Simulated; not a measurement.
# Moving the knobs of a GW run on MoSSe/WS2 (heterobilayer)

A base run on MoSSe/WS2 (heterobilayer), then changed inputs.

Program: an electronic-structure code. Level of theory: G0W0 on LDA, plane waves, PAW; PAW set soft_1. Results are calculated unless marked as measured.

## Step 1: Set-up

The cell holds 6 atoms: 1 Mo, 3 S, 1 Se and 1 W. Cell: a = 3.155 Å, b = 3.155 Å, c = 41.700 Å, α = 90.0°, β = 90.0°, γ = 120.0°. It derives from Mo1S1Se1. Regions: layer 1 (MoSSe), 3 atoms (1 Mo, 1 S and 1 Se); layer 2 (WS2), 3 atoms (1 W and 2 S). Vacuum lies along c.

The structure was relaxed with LDA. The runs that relaxed it are not among those shown. Spin-orbit coupling is left out unless a step names it. The Coulomb interaction is cut off across the vacuum.

## Step 2: The base run: 9×9×1 mesh, 530 empty bands, screening to 75 eV, PAW set soft_1 files

Now the one-shot GW correction: screening in the RPA, then the self-energy of the levels asked for. This step takes PAW set soft_1 files.

input.yaml reads:

```yaml
crystal:
  lattice:
    - [3.1550065893, 0.0, 0.0]
    - [-1.5775032947, 2.7323158554, 0.0]
    - [0.0, 0.0, 41.7]
  atoms:
    - { symbol: Mo, position: [0.3333333333, 0.6666666667, 0.4301214285] }
    - { symbol: S, position: [0.6666666667, 0.3333333333, 0.4668163373] }
    - { symbol: Se, position: [0.6666666667, 0.3333333333, 0.3893680195] }
    - { symbol: W, position: [0.0, 0.0, 0.5734614976] }
    - { symbol: S, position: [0.3333333333, 0.6666666667, 0.6106319805] }
    - { symbol: S, position: [0.3333333333, 0.6666666667, 0.5362741724] }
  periodic: [true, true, false]
kpoints:
  mp_grid: { grid: [9, 9, 1] }
hamiltonian:
  xc: lda
  pseudopotentials: { kind: paw, paw: { folder: soft_1 }, xc_functional: pbe }
scf:
  occupations: { method: fixed }
  convergence: { dr2_threshold: 1.0e-10 }
gw:
  n_empty_bands: 530
  ecut_chi: 75.0
  qp_bands: [v2, c2]
  qp_kpoints: band_edges
  screening: { model: contour_deformation }
```

Launch:

```console
$ dft run input.yaml --threads 2 --pin off --max-ram 92160MiB --backend cuda --events-out ev --progress --plain --runs-dir out --devices 1 --max-vram 13GiB
```

Numbers of over 12 decimals in the logs are rounded to 6 here.

Log:

```text
GPUs: using 1 of 1 available (devices: 1).
Engine: dft, x86_64-unknown-linux-gnu
Pseudopotentials: kind: paw
Pseudopotential: Mo, paw, valence charge 14, recommended cutoff 420 eV (normal), soft_1/Mo.paw
Pseudopotential: S, paw, valence charge 6, recommended cutoff 420 eV (normal), soft_1/S.paw
Pseudopotential: Se, paw, valence charge 16, recommended cutoff 420 eV (normal), soft_1/Se.paw
Pseudopotential: W, paw, valence charge 14, recommended cutoff 420 eV (normal), soft_1/W.paw
Functional definition: SPW92
  exchange = slater_x
  correlation = pw_c
device memory: the entry about to start is reckoned to put 3.0 GiB on a device that reports 70.3 GiB free (of which the cap on the GPU budget leaves the run 13.0 GiB)
GPU FFT provider: cuFFT
GPU libraries: cuBLAS 13.8.2, cuFFT 12.4.0, cuSOLVER 12.3.4
Crystal: 6 atoms, lattice volume = 359.474 Å³
Basis set: ecut = 420 eV, 6919 PW (Γ)
Bands: 38, of which v1, the nominal top of the filled ones, is band 31 counted from 1 (30 counted from 0)
Symmetry: 6 space group operations
Space group: P3m1 (ITA 156), of the structure as read, at distance tolerance 7.1e-5 Å
k-points: 12 of 81 (time reversal used)
Non-local potential: Mo, projectors of the file, l = 0: 3, l = 1: 2, l = 2: 2, l = 3: 1
Non-local potential: S, projectors of the file, l = 0: 2, l = 1: 2, l = 2: 1
Non-local potential: Se, projectors of the file, l = 0: 2, l = 1: 2, l = 2: 3, l = 3: 1
Non-local potential: W, projectors of the file, l = 0: 3, l = 1: 2, l = 2: 2, l = 3: 1
PAW form: soft (Blöchl's): semilocal exchange-correlation on the pseudo side does not see the compensation charge
PAW frozen core: Mo, regenerated for the run's functional, and the local potential with it (the file was generated under x = pbe(κ = 0.804, μ = 0.219515), c = pbe(β = 0.066725))
PAW frozen core: S, regenerated for the run's functional, and the local potential with it (the file was generated under x = pbe(κ = 0.804, μ = 0.219515), c = pbe(β = 0.066725))
PAW frozen core: Se, regenerated for the run's functional, and the local potential with it (the file was generated under x = pbe(κ = 0.804, μ = 0.219515), c = pbe(β = 0.066725))
PAW frozen core: W, regenerated for the run's functional, and the local potential with it (the file was generated under x = pbe(κ = 0.804, μ = 0.219515), c = pbe(β = 0.066725))
PAW one-centre angular grid: Mo, 590 points (default); XC on 64 Gauss nodes
PAW one-centre angular grid: S, 110 points (default); XC on 64 Gauss nodes
PAW one-centre angular grid: Se, 590 points (default); XC on 64 Gauss nodes
PAW one-centre angular grid: W, 590 points (default); XC on 64 Gauss nodes
Initial wavefunctions: pseudopotential atomic-orbital guess
GPU buffer pool allocated for 165888 grid points (all kernels)
[...]
k-point 2: bands = [... 27 lower, -7.2958, -7.0093, -6.4790, -6.2098, -3.9100, -3.2519, -3.2480, -2.8950, ... 3 higher]
  k-point 11: bands = [... 27 lower, -8.1276, -7.8546, -5.8766, -5.5952, -4.0174, -3.7532, -3.1435, -2.5396, ... 3 higher]
--- G₀W₀: contour deformation, 7 samples at zero and on the imaginary axis and 2 off it, 81 q-points, 530 empty bands' worth ---
  eigenvalues of the whole cell's RPA ε∞ on this k-mesh (on a slab, of 1 + 4πα/V) = 1.2482, 5.1663, 5.1663; static W/v taken at q = 0 is 0.366223
  band pass: the eigensolver left bands unlocked in 1 slot; of largest residual, k=4: 1 band unlocked, the lowest band 565 (counted from 1), max residual 3.22e-4 eV over all its bands; `*` marks the rows of those k-points, and any row can be off: every row's sums read bands of every k-point
  bands read: the sum over 561 bands ends inside a degenerate multiplet in 1 slot, whose members it reads at an even weight; the widest, k=0: bands 561 to 562 (counted from 1) at 1/2 each
  gw.qp_kpoints: band_edges: 11 of 12 stored k-points solved, in 1 pass; an edge of the gap read off the rows below is read off those points alone
    valence top: of the k-points left out ik 8 came nearest to being solved in a further pass, in band 30 (counted from 1, as in the quasiparticle table): it holds the edge there only if its correction is more favourable than any solved in that band by at least 0.985 eV; those differ by 0.313 eV
    conduction bottom: of the k-points left out ik 8 came nearest to being solved in a further pass, in band 32 (counted from 1, as in the quasiparticle table): it holds the edge there only if its correction is more favourable than any solved in that band by at least 0.600 eV; those differ by 0.203 eV
    ik  band        ε_KS         Σx   Σc(E_QP)       V_xc       Z   E_QP_lin       E_QP  E_QP is
     0    30     -6.1170   -18.3705     1.0606   -17.3979  0.7352    -6.0291    -6.0289  root
     0    31     -5.0729   -19.1775     0.6773   -18.6381  0.7444    -4.9351    -4.9349  root
     0    32     -2.8374   -13.8599    -4.0513   -18.7011  0.7321    -2.0290    -2.0475  root
     0    33     -2.8374   -13.8599    -4.0513   -18.7011  0.7321    -2.0290    -2.0475  root
     1    30     -6.1218   -18.6310     1.1430   -17.5689  0.7355    -6.0410    -6.0409  root
     1    31     -5.3796   -19.1969     0.8459   -18.4734  0.7434    -5.2574    -5.2571  root
     1    32     -3.1882   -13.5502    -3.8920   -18.2326  0.7378    -2.3794    -2.3977  root
     1    33     -3.0326   -13.8164    -4.0598   -18.6637  0.7345    -2.2276    -2.2451  root
[...]
4    30     -6.5221   -18.2545     1.4173   -16.8098  0.7418    -6.5495    -6.5494  root *
     4    31     -6.4646   -18.7545     1.6616   -17.0754  0.7434    -6.4820    -6.4820  root *
     4    32     -3.4991   -16.5575    -4.3978   -21.9193  0.7182    -2.5064    -2.5352  root *
     4    33     -3.2676   -14.7180    -4.5186   -20.0950  0.7182    -2.3836    -2.4091  root *
[...]
11    30     -5.8766   -19.0368     0.4769   -18.8459  0.7340    -5.5917    -5.5905  root
    11    31     -5.5952   -18.9231     0.4686   -18.6179  0.7487    -5.4322    -5.4318  root
    11    32     -4.0174   -16.0638    -3.8343   -20.7874  0.7292    -3.1079    -3.1282  root
    11    33     -3.7532   -15.8112    -3.5627   -20.2031  0.7499    -2.9101    -2.9241  root
[key lines of the parts left out:]
SCF converged after 18 iterations
Free energy (F): -22970.631599 eV
Fermi energy:    -5.072855 eV
```

It took 1.8 min on 1 × NVIDIA H100 80GB HBM3 (shared by 6 runs) with 2 threads of AMD EPYC 7R13 (Zen 3), shared host; peak memory 2.8 GiB; 2.7 min of CPU time.

The column dr2 measures how far the density is from self-consistency, as an energy; F and HF (Harris–Foulkes) agree once it is small.

This step gave:

```
bands summed                                 : 561
plane waves in the screening matrix          : 515
q-points in the mesh                         : 81
G0W0 gap on the mesh                         : 1.572 eV
k of the valence top                         : 0, 0, 0
k of the conduction bottom                   : 0.1111, 0.2222, 0
starting gap on the mesh                     : 0.9476 eV
Z at the valence top                         : 0.7444
Z at the conduction bottom                   : 0.7431
least direct G0W0 gap on the computed points : 2.304 eV
```

The gap on the mesh goes from 0.95 eV to 1.57 eV, a correction of +0.62 eV. Between the two edge states, bare exchange in place of the xc potential would open the gap by 4.96 eV, and correlation takes back 4.34 eV.

## Step 3: Variant: fewer bands

input.yaml: that of step 2 with these lines changed.

```diff
@@ -14,3 +14,3 @@
 kpoints:
-  mp_grid: { grid: [9, 9, 1] }
+  mp_grid: { grid: [6, 6, 1] }
 hamiltonian:
@@ -20,6 +20,5 @@
   occupations: { method: fixed }
-  convergence: { dr2_threshold: 1.0e-10 }
 gw:
-  n_empty_bands: 530
-  ecut_chi: 75.0
+  n_empty_bands: 408
+  ecut_chi: 60
   qp_bands: [v2, c2]
```

Log:

```text
GPUs: using 1 of 1 available (devices: 1).
[...]
GPU FFT provider: cuFFT
GPU libraries: cuBLAS 13.8.2, cuFFT 12.4.0, cuSOLVER 12.3.4
Crystal: 6 atoms, lattice volume = 359.474 Å³
Basis set: ecut = 420 eV, 6919 PW (Γ)
Bands: 38, of which v1, the nominal top of the filled ones, is band 31 counted from 1 (30 counted from 0)
[... 1 set-up line left out ...]
[...]
k-points: 7 of 36 (time reversal used)
[...]
GPU buffer pool allocated for 165888 grid points (all kernels)
[...]
SCF iter   1: F=—  HF=-22972.301070 eV  |F-HF|=—  |Δ(HF+E_count)|=         —  Δρ=3.47e-2  dr2=6.01e0  ethr=3.10e-3  ⟨swp⟩=7.3  Hψ=1528  notcnv=0  defer=30
[...]
SCF iter  12: F=-22970.629146 eV  HF=-22970.629146 eV  |F-HF|=1.58e-8  |Δ(HF+E_count)|=   1.95e-7  Δρ=2.94e-6  dr2=5.26e-8  ethr=1.61e-10  ⟨swp⟩=20.6  Hψ=1631  notcnv=0
SCF 1 converged in 12 iterations: F = -22970.629146 eV  dr2 = 5.26e-8
[...]
NSCF: frozen V_eff on 7 k-points
[...]
G₀W₀ screening: q 1/7
[... further progress lines ...]
SCF converged after 12 iterations
Free energy (F): -22970.629146 eV
[...]
Internal energy: -22970.629146 eV  (E = F + TS)
E sigma→0 (E₀):  -22970.629146 eV
Fermi energy:    -5.073788 eV
[...]
--- Band table (eV; the first three rows and the last of 7) ---
  k-point 0: bands = [... 27 lower, -6.9649, -6.9649, -6.1175, -5.0738, -2.8378, -2.8378, -2.6203, -2.6203, ... 3 higher]
  k-point 1: bands = [... 27 lower, -7.0968, -6.8823, -6.2324, -5.7665, -3.6457, -3.2169, -3.0191, -2.8903, ... 3 higher]
  k-point 2: bands = [... 27 lower, -7.1957, -6.9370, -6.7989, -6.7409, -3.7618, -3.5232, -2.9537, -2.9208, ... 3 higher]
  k-point 6: bands = [... 27 lower, -8.1278, -7.8550, -5.8753, -5.5937, -4.0176, -3.7534, -3.1436, -2.5390, ... 3 higher]
[...]
0    30     -6.1175   -18.3647     1.1546   -17.3980  0.7346    -5.9304    -5.9296  root
     0    31     -5.0738   -19.1908     0.8141   -18.6380  0.7443    -4.8135    -4.8125  root
     0    32     -2.8378   -13.8471    -3.9795   -18.7019  0.7322    -1.9381    -1.9625  root
     0    33     -2.8378   -13.8471    -3.9795   -18.7019  0.7322    -1.9381    -1.9625  root
     1    30     -6.2324   -18.8786     1.3505   -17.7191  0.7339    -6.0422    -6.0414  root
     1    31     -5.7665   -19.1580     1.1317   -18.2469  0.7411    -5.5468    -5.5460  root
     1    32     -3.6457   -13.3558    -3.7113   -17.8997  0.7418    -2.7924    -2.8131  root
     1    33     -3.2169   -13.6387    -3.9285   -18.4401  0.7436    -2.3220    -2.3439  root
[...]
6    30     -5.8753   -19.1081     0.6461   -18.8459  0.7338    -5.4938    -5.4915  root
     6    31     -5.5937   -19.0249     0.6645   -18.6176  0.7462    -5.3376    -5.3366  root
     6    32     -4.0176   -15.9898    -3.8212   -20.7873  0.7296    -3.0152    -3.0413  root
     6    33     -3.7534   -15.6938    -3.5898   -20.2029  0.7473    -2.8130    -2.8341  root
```

Wall time 31 s (1 × NVIDIA H100 80GB HBM3 (shared by 6 runs) with 2 threads); peak memory 1.8 GiB; 46 s of CPU time.

Against the base:

| setting | base | variant |
| --- | --- | --- |
| mesh | 9×9×1 | 6×6×1 |
| empty bands | 530 | 408 |
| screening cutoff (eV) | 75.0 | 60 |

```csv
quantity,variant,base
starting gap on the mesh,0.878,0.948
G0W0 gap on the mesh,1.427,1.572
least direct G0W0 gap on the computed points,2.295,2.304
Z at the valence top,0.744,0.744
Z at the conduction bottom,0.745,0.743
```

## Step 4: Outcome

```
base        : 1.57 eV, 1.8 min
fewer bands : 1.43 eV, 31 s
```

In words: Fewer bands: the gap moves by −0.15 eV and the time by a factor of 0.30; such settings are too crude to quote. The variant differs from the base in mesh, empty bands and screening cutoff together, so the change can't be laid to one of them. All runs here use a coarse mesh and modest cutoffs; they test settings and are not final values. The mesh in the plane is coarse for a sheet; gap and any exciton binding can still move on denser ones. The many-body steps are scalar-relativistic: spin-orbit coupling is not in them.

[Paths, hosts, dates, memory and timing lines, banners, echoed tables and standing remarks are left out of the program output.]

[Logs are printed without paths, hosts, clocks, repeated set-up lines and the standing remarks that a program may print on its own settings, such as how far it seeks lower states.]

[Runs of the session that timed out or met a known fault of the program may be left out.]

[Cells called generated may have been cut or substituted from an entry of the Crystallography Open Database or the Materials Project.]

[Hosts, paths, dates, database ids (printed as entryN), source tags and the programs' standing remarks are cut or masked in the printed files.]
